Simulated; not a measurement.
## PtSe2 monolayer (1T): heat capacity C_V against temperature, fitted and tested on a withheld row

System: PtSe2 monolayer (1T), 1 Pt and 2 Se in the cell. Cell as run: a = 3.700, b = 3.700, c = 29.927 Å, angles 90.0, 90.0, 120.0°, 3 atoms. From the study “PtSe2 monolayer (1T): phonons and vibrational spectra”.

Method: DFT PBEsol, scalar-relativistic, plane waves, PAW; PAW set soft_1. Settings shared by all rows: cutoff 420 eV, 12×12×1 k-mesh, 6×6×1 q-mesh, fixed occupations, PAW set soft 1. Values taken over the cell's volume include its vacuum. The program's warnings: phonon interpolation lacks quadrupole term, symmetry narrowed by fft grid and vibrations at or below zero. Without the field, the optical modes at Γ span 178 to 230 cm⁻¹. In a sheet or slab the interpolated bending branch near Γ is rough, since the rotational sum rule isn't imposed. Spin-orbit coupling is left out, which can matter for the heavy elements here. The starting cell was built on a prototype and not taken from a measurement. These are harmonic frequencies at zero temperature: anharmonic shifts, linewidths and thermal expansion are left out.

Harmonic thermodynamic functions per atom, from the density of states. Interpolated from a 6×6×1 q mesh.

Computed values, one withheld:

| temperature (K) | heat capacity C_V (J/mol-atom/K) |
| --- | --- |
| 0 | 0.00 |
| 100 | 15.63 |
| 200 | 21.88 |
| 300 | 23.48 |
| 400 | 24.09 |
| 500 | ? |
| 600 | 24.53 |
| 700 | 24.63 |
| 800 | 24.69 |
| 900 | 24.74 |
| 1000 | 24.77 |

Choose a law, fit it, and give the withheld heat capacity C_V (temperature = 500 K).

**Law.** At high temperature the harmonic heat capacity approaches 3R as C_V = 3R (1 − Θ²/20T² + b/T⁴), a parabola in 1/T², with Θ the second-moment Debye temperature. Only rows above 0.85 × 3R are used. In symbols, C_V = c0 + c1 w + c2 w², w = 10⁴/T², with heat capacity C_V in J/mol-atom/K.

**Fit.** Least squares on 8 rows gives c0 = 24.9005, c1 = -13.3332 and c2 = 5.0038.

```
temperature (K)         w  computed     fit  computed − fit
            200      0.25     21.88  21.880           0.000
            300   0.11111     23.48  23.481          -0.001
            400    0.0625     24.09  24.087           0.003
            600  0.027778     24.53  24.534          -0.004
            700  0.020408     24.63  24.630           0.000
            800  0.015625     24.69  24.693          -0.003
            900  0.012346     24.74  24.737           0.003
           1000      0.01     24.77  24.768           0.002
```

The intercept, 24.9, stands against 3R = 24.94 J/(mol K). From the linear term, Θ = √(−20 × 10⁴ c1 / c0) = 327 K.

**Prediction.** At temperature = 500 K, w = 0.04, so the law predicts 24.375 J/mol-atom/K. The computed value is 24.37 J/mol-atom/K, within one unit of its last digit of the prediction. The row lies between fitted rows, so this is an interpolation. The miss is of the size of the rounding of the printed values.

Measured cost: 25 min on 4 threads of Arm Neoverse V1, shared host (DFPT phonons, PBEsol, PtSe2, 3 atoms, k-mesh 12×12×1, cutoff 420 eV, q-mesh 6×6×1).

[Logs are printed without paths, hosts, clocks, repeated set-up lines and the standing remarks that a program may print on its own settings, such as how far it seeks lower states.]

[Hosts, paths, dates, database ids (printed as entryN), source tags and the programs' standing remarks are cut or masked in the printed files.]
